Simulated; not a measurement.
# What YI3 (model cell, started as ReO3 type) distorts into, part 2 of 2

Wanted: the energy along a soft mode of YI3 (model cell, started as ReO3 type) and the structure at the end.

DFT LDA, scalar-relativistic, plane waves, PAW; PAW set soft_1.

So far, highest frequency on the path or at a solved wavevector (cm⁻¹): step 2 (phonons on a q mesh) 211. Also lowest frequency on the path (cm⁻¹): step 2 -23.5.

The structure was built from a prototype and need not be the compound's stable phase.

## 6. Relaxation from the frozen mode

Starting from the lowest point found, all atoms and the cell are let go, so that strain and other modes of the same symmetry can join in.

File input.yaml:

```yaml
crystal:
  lattice:
    - [5.8781450796, 5.8781450796, 0.0]
    - [5.8781450796, 0.0, 5.8781450796]
    - [5.8781450796, 0.0, -5.8781450796]
  atoms:
    - { symbol: "Y", position: [0.0, 0.0, 0.0] }
    - { symbol: "Y", position: [0.0, 0.5, 0.5] }
    - { symbol: I, position: [0.0, 0.25, 0.25] }
    - { symbol: I, position: [0.0, 0.75, 0.75] }
    - { symbol: I, position: [0.5, 0.1989634917, 0.3010365083] }
    - { symbol: I, position: [0.5, 0.8010365083, 0.6989634917] }
    - { symbol: I, position: [-0.1020730166, 0.3010365083, 0.8010365083] }
    - { symbol: I, position: [0.1020730166, 0.6989634917, 0.1989634917] }
kpoints:
  mp_grid: { grid: [6, 6, 6] }
hamiltonian:
  xc: lda
  pseudopotentials: { kind: paw, paw: { folder: soft_1 }, xc_functional: pbe }
scf:
  occupations: { method: fixed }
output:
  forces: true
  stress: true
  eigenvalues: true
relax:
  adjacent_minimum: "off"
  f_tol: 0.002
  max_steps: 120
  cell: { stress_tol: 0.03 }
```

The run is started by

```
> dft run input.yaml --threads 4 --pin off --max-ram 10240MiB --backend cpu --events-out ev --progress --plain --runs-dir out
```

Numbers of over 12 decimals in the logs are rounded to 6 here.

The program printed:

```text
[...]
Crystal: 8 atoms, lattice volume = 406.210 Å³
Basis set: ecut = 420 eV, 7823 PW (Γ)
Bands: 75, of which v1, the nominal top of the filled ones, is band 62 counted from 1 (61 counted from 0)
Symmetry: 16 space group operations
[...]
k-points: 30 of 216
[...]
SCF iter   1: F=—  HF=-51640.174801 eV  |F-HF|=—  |Δ(HF+E_count)|=         —  Δρ=3.58e-2  dr2=1.69e1  ethr=3.10e-3  ⟨swp⟩=5.0  Hψ=7112  notcnv=0  defer=266
[...]
SCF iter   9: F=-51636.707316 eV  HF=-51636.707316 eV  |F-HF|=1.45e-7  |Δ(HF+E_count)|=   1.52e-6  Δρ=2.80e-6  dr2=8.03e-8  ethr=8.06e-11  ⟨swp⟩=17.8  Hψ=12919  notcnv=0
SCF 1 converged in 9 iterations: F = -51636.707316 eV  dr2 = 8.03e-8
[...]
relax step   1: F+E_penalty+E_count = -51636.70731627 eV  Δ(F+E_penalty+E_count) = +0.000e0 eV  max|allowed force component| = 2.742e-2 eV/Å  Δτ_max = 0.0000 Å  P = -0.987 GPa  Ω = 406.210 Å³  (9 SCF iters, dr2 threshold 1.00e-7 eV, accepted)
Crystal: 8 atoms, lattice volume = 384.971 Å³
Basis set: ecut = 420 eV, 7543 PW (Γ)
[...]
iter 1 solved again at ethr=9.44e-5 eV; its pass at ethr=3.10e-3 eV (dr2=1.17e-1 eV) is discarded
[...]
SCF iter   7: F=-51636.853079 eV  HF=-51636.853079 eV  |F-HF|=1.60e-7  |Δ(HF+E_count)|=   1.86e-6  Δρ=2.63e-6  dr2=5.88e-8  ethr=6.45e-10  ⟨swp⟩=15.7  Hψ=12351  notcnv=0
SCF 2 converged in 7 iterations: F = -51636.853079 eV  dr2 = 5.88e-8
relax step   2: F+E_penalty+E_count = -51636.85307876 eV  Δ(F+E_penalty+E_count) = -1.458e-1 eV  max|allowed force component| = 1.268e-1 eV/Å  Δτ_max = 0.1289 Å  P = -0.076 GPa  Ω = 384.971 Å³  energy of the carried Pulay correction = +2.168e-3 eV  (7 SCF iters, dr2 threshold 8.00e-7 eV, accepted)
Crystal: 8 atoms, lattice volume = 374.833 Å³
Basis set: ecut = 420 eV, 7351 PW (Γ)
[...]
SCF iter   6: F=-51636.938529 eV  HF=-51636.938529 eV  |F-HF|=4.81e-7  |Δ(HF+E_count)|=   1.28e-6  Δρ=7.11e-6  dr2=3.58e-7  ethr=6.45e-10  ⟨swp⟩=14.3  Hψ=14599  notcnv=0
SCF 3 converged in 6 iterations: F = -51636.938529 eV  dr2 = 3.58e-7
relax step   3: F+E_penalty+E_count = -51636.93852905 eV  Δ(F+E_penalty+E_count) = -8.545e-2 eV  max|allowed force component| = 1.576e-2 eV/Å  Δτ_max = 0.1953 Å  P = -0.147 GPa  Ω = 374.833 Å³  energy of the carried Pulay correction = +3.275e-3 eV  (6 SCF iters, dr2 threshold 8.00e-7 eV, accepted)
[...]
relax step   4: F+E_penalty+E_count = -51636.93798810 eV  Δ(F+E_penalty+E_count) = +5.409e-4 eV  max|allowed force component| = 5.820e-2 eV/Å  Δτ_max = 0.0589 Å  P = +0.030 GPa  Ω = 369.462 Å³  energy of the carried Pulay correction = +3.882e-3 eV  (6 SCF iters, dr2 threshold 1.06e-7 eV, rejected (line search))
[...]
relax step   5: F+E_penalty+E_count = -51636.94165503 eV  Δ(F+E_penalty+E_count) = -3.126e-3 eV  max|allowed force component| = 7.821e-3 eV/Å  Δτ_max = 0.0200 Å  P = +0.018 GPa  Ω = 371.656 Å³  energy of the carried Pulay correction = +3.632e-3 eV  (9 SCF iters, accepted)
[...]
relax step   6: F+E_penalty+E_count = -51636.94171357 eV  Δ(F+E_penalty+E_count) = -5.854e-5 eV  max|allowed force component| = 3.038e-4 eV/Å  Δτ_max = 0.0038 Å  P = -0.000 GPa  Ω = 371.675 Å³  energy of the carried Pulay correction = +3.630e-3 eV  (5 SCF iters, dr2 threshold 3.82e-9 eV, accepted)
[...]
SCF iter   6: F=-51636.938116 eV  HF=-51636.938116 eV  |F-HF|=0.00e0  |Δ(HF+E_count)|=  7.28e-12  Δρ=2.06e-8  dr2=5.16e-12  ethr=1.00e-12  ⟨swp⟩=6.0  Hψ=9313  notcnv=0
SCF 7 converged in 6 iterations: F = -51636.938116 eV  dr2 = 5.16e-12
relax step   7: F+E_penalty+E_count = -51636.93811616 eV  Δ(F+E_penalty+E_count) = +3.597e-3 eV  max|allowed force component| = 2.698e-4 eV/Å  Δτ_max = 0.0000 Å  P = -0.002 GPa  Ω = 371.675 Å³  stress off target by 3.17e-3 GPa  SCF on the basis re-selected at this cell (its energy is not comparable with the rows above)  (6 SCF iters)
basis re-selected at this cell: Δ(F+E_penalty+E_count) = +3.597e-3 eV, ΔP = -0.001 GPa vs the last step (what re-selecting the basis moved, of the pressure what is left beyond the Pulay correction that the steps carried, after the strain that the cell walked since its last selection, with what the two solves' SCF thresholds leave and, on support functions, any second-order correction that the steps lacked; it is no m [...]
SCF converged after 6 iterations
Free energy (F): -51636.938116 eV
[...]
Internal energy: -51636.938116 eV  (E = F + TS)
E sigma→0 (E₀):  -51636.938116 eV
Fermi energy:    3.439808 eV
[...]
--- Forces (eV/Å), atoms counted from 1 ---
  atom   1  Y      0.00000000    -0.00000000     0.00000000
  atom   2  Y      0.00000000     0.00000000     0.00000000
  atom   3  I     -0.00000000    -0.00000000     0.00000000
  atom   4  I      0.00000000     0.00000000    -0.00000000
  atom   5  I      0.00000000    -0.00000000    -0.00026984
  atom   6  I     -0.00000000     0.00000000     0.00026984
  atom   7  I     -0.00000000    -0.00026984     0.00000000
  atom   8  I      0.00000000     0.00026984     0.00000000
  max |Σ_I F_I| component: 5.36e-29 eV/Å
--- Stress (GPa, compression-positive) ---
        0.000852       0.000000      -0.000000
        0.000000      -0.003174       0.000000
       -0.000000       0.000000      -0.003174
  P = ⅓ Tr σ = -0.0018 GPa (-0.018 kbar)
--- Band table (eV; the first three rows and the last of 30) ---
  k-point 0: bands = [... 58 lower, 3.2904, 3.2904, 3.4140, 3.4140, 5.6525, 5.6525, 5.7765, 6.3212, ... 9 higher]
  k-point 1: bands = [... 58 lower, 3.0226, 3.2101, 3.3546, 3.3924, 5.7741, 5.7812, 5.9315, 6.4648, ... 9 higher]
  k-point 2: bands = [... 58 lower, 2.9304, 3.0375, 3.2031, 3.2489, 6.0890, 6.1018, 6.2421, 6.6754, ... 9 higher]
  k-point 29: bands = [... 58 lower, 2.3922, 2.4811, 3.2835, 3.2835, 5.7806, 6.3130, 6.5559, 6.5559, ... 9 higher]
--- Relaxed structure (6 steps of the walk, 5 accepted, 1 SCFs on fresh bases) ---
  F+E_penalty+E_count = -51636.93811616 eV   max|allowed force component| = 2.698e-4 eV/Å   (the final SCF, on the basis selected at the relaxed cell)
  cell:  # Å, volume = 371.6750 Å³
    - [5.884881, 5.619502, 0.0]
    - [5.884881, 0, 5.619502]
    - [5.884881, 0, -5.619502]
  atoms:
    - { symbol: Y, position: [-5.902281935834264e-19, 0, 5.533389314844621e-19] }
    - { symbol: Y, position: [-5.902281935834265e-19, 0.5, 0.5] }
    - { symbol: I, position: [-5.902281935834261e-19, 0.25, 0.25] }
    - { symbol: I, position: [-5.902281935834264e-19, 0.750000, 0.750000] }
    - { symbol: I, position: [0.500000, 0.169361, 0.330639] }
    - { symbol: I, position: [0.500000, 0.830639, 0.669361] }
    - { symbol: I, position: [-0.161278, 0.330639, 0.830639] }
    - { symbol: I, position: [0.161278, 0.669361, 0.169361] }
```

It took 1.7 min on 4 threads of Arm Neoverse V2, shared host; peak memory 1.3 GiB; 6.6 min of CPU time.

The steps of the relaxation:

| step | energy less that of the first step (eV) | largest force component (eV/Å) | pressure (GPa) | volume (Å³) |
| --- | --- | --- | --- | --- |
| 1 | 0.0000 | 0.0274 | -0.99 | 406.21 |
| 2 | -0.1458 | 0.1268 | -0.08 | 384.97 |
| 3 | -0.2312 | 0.0158 | -0.15 | 374.83 |
| 4 | -0.2307 | 0.0582 | 0.03 | 369.46 |
| 5 | -0.2343 | 0.0078 | 0.02 | 371.66 |
| 6 | -0.2344 | 0.0003 | 0.00 | 371.67 |
| 7* | -0.2308 | 0.0003 | 0.00 | 371.67 |

Relaxation steps marked * repeat the geometry before them on a plane-wave basis chosen anew for their cell, so energy and pressure can jump there. Relaxation step 4 was tried and not accepted.

The run keeps the 16 symmetry operations that it works with, so distortions that break them were not tested.

| conventional cell, symmetrised | before | after | change |
| --- | --- | --- | --- |
| a (Å) | 8.313 | 7.947 | -4.4 % |
| b (Å) | 8.313 | 7.947 | -4.4 % |
| c (Å) | 11.756 | 11.770 | +0.1 % |
| volume (Å³/atom) | 50.78 | 46.46 | -8.5 % |

The atoms that moved most (Å, as changes of fractional coordinates times the final cell):

| atom | dx | dy | dz | length |
| --- | --- | --- | --- | --- |
| I7 | 0.000 | -0.333 | 0.000 | 0.333 |
| I8 | 0.000 | 0.333 | 0.000 | 0.333 |
| I5 | 0.000 | 0.000 | -0.333 | 0.333 |
| I6 | 0.000 | 0.000 | 0.333 | 0.333 |

The relaxed structure:

```
Y I
1.0
     5.88488    5.61950    0.00000
     5.88488    0.00000    5.61950
     5.88488    0.00000   -5.61950
Y I
2 6
Direct
  0.00000 0.00000 0.00000
  0.00000 0.50000 0.50000
  0.00000 0.25000 0.25000
  0.00000 0.75000 0.75000
  0.50000 0.16936 0.33064
  0.50000 0.83064 0.66936
  0.83872 0.33064 0.83064
  0.16128 0.66936 0.16936
```

Numbers from this step:

* pressure: -0.001832 GPa
* gap on the k-mesh: 2.140 eV
* volume per atom: 46.46 Å³

The distorted start has space group I4/mcm; the relaxation ends in I4/mcm.

## 7. The new phase in its own primitive cell

The relaxed structure is symmetrised, reduced to its primitive cell and relaxed tightly, as its phonons need.

input.yaml, the sections that differ from step 6:

```yaml
crystal:
  lattice:
    - [-3.973588249, 3.973588249, 5.884880933]
    - [3.973588249, -3.973588249, 5.884880933]
    - [3.973588249, 3.973588249, -5.884880933]
  atoms:
    - { symbol: "Y", position: [0.0, 0.0, 0.0] }
    - { symbol: "Y", position: [0.5, 0.5, 0.0] }
    - { symbol: I, position: [0.25, 0.25, 0.0] }
    - { symbol: I, position: [0.75, 0.75, 0.0] }
    - { symbol: I, position: [0.3306387844, 0.1693612156, 0.5] }
    - { symbol: I, position: [0.6693612156, 0.8306387844, 0.5] }
    - { symbol: I, position: [0.8306387844, 0.3306387844, 0.1612775688] }
    - { symbol: I, position: [0.1693612156, 0.6693612156, 0.8387224312] }
relax:
  adjacent_minimum: "off"
  f_tol: 0.001
  max_steps: 60
  cell: { stress_tol: 0.01 }
# kpoints, hamiltonian, scf, output: as in step 6
```

The program printed:

```text
[...]
Crystal: 8 atoms, lattice volume = 371.675 Å³
Basis set: ecut = 420 eV, 7271 PW (Γ)
Bands: 75, of which v1, the nominal top of the filled ones, is band 62 counted from 1 (61 counted from 0)
Symmetry: 16 space group operations
[...]
k-points: 30 of 216
[...]
- [3.973588249, 3.973588249, -5.884880933]
  atoms:
    - { symbol: Y, position: [0.0, 0.0, 0.0] }
    - { symbol: Y, position: [0.5, 0.5, 0.0] }
    - { symbol: I, position: [0.25, 0.25, 0.0] }
    - { symbol: I, position: [0.750000, 0.750000, 0.0] }
    - { symbol: I, position: [0.3306387844, 0.1693612156, 0.5] }
    - { symbol: I, position: [0.669361, 0.8306387844, 0.5] }
    - { symbol: I, position: [0.8306387844, 0.330639, 0.1612775688] }
    - { symbol: I, position: [0.169361, 0.669361, 0.838722] }
[key lines of the parts left out:]
SCF converged after 7 iterations
Free energy (F): -51636.938116 eV
Fermi energy:    3.439808 eV
P = ⅓ Tr σ = -0.0018 GPa (-0.018 kbar)
```

It took 32 s on 4 threads; peak memory 1.2 GiB.

Little changed from the start: no atom moved by 0.005 Å and no cell edge by 0.1 %.

Numbers from this step:

- direct gap on mesh: 2.165 eV

The largest force component left is 0.19 meV/Å and the pressure is -0.002 GPa, within the tolerances set. The cell now holds 46.46 Å³/atom.

## 8. Outcome

- unstable mode of the parent: q = (-0.5, -0.5, -0.5), 23i cm⁻¹
- depth at the lowest point sampled: 13.4 meV/atom
- largest atomic shift at that point: 0.6 Å
- space group reached (within 0.01 Å): I4/mcm
- energy gained over the parent (first relaxation, on the mesh of the frozen mode): 42.2 meV/atom
- volume per atom, phase reached: 46.5 Å³
- gap on the k-mesh, phase reached: 2.14 eV

In words: Along this mode the structure falls into I4/mcm, 42.2 meV/atom below the parent. At the parent's cell the well is 13.35 meV/atom deep on the steps tried, with its lowest point at a shift of 0.6 Å. That is the last step tried, so the steps alone don't bracket the bottom of the well. Relaxing atoms and cell changes the gain by +28.85 meV/atom against the lowest step (energies at zero smearing). Most of the total comes from this relaxation. The modes of the phase reached were not computed on this path. Of the 4 patterns followed to their end from this parent, this one ends 81.8 meV/atom above the lowest, R-3c. Another end point lies within 1 meV/atom; how such a difference moves with mesh and cutoff was not tested. Each path keeps the symmetry of its pattern, so a lower phase may lie along a pattern not tried. Spin-orbit coupling is left out, which can matter for the heavy elements here. The PAW files were made for PBE and serve the other functionals too. The starting cell was built on a prototype and not taken from a measurement, so the phase need not exist.

[Logs are printed without paths, hosts, clocks, repeated set-up lines and the standing remarks that a program may print on its own settings, such as how far it seeks lower states.]

[Hosts, paths, dates, database ids (printed as entryN), source tags and the programs' standing remarks are cut or masked in the printed files.]
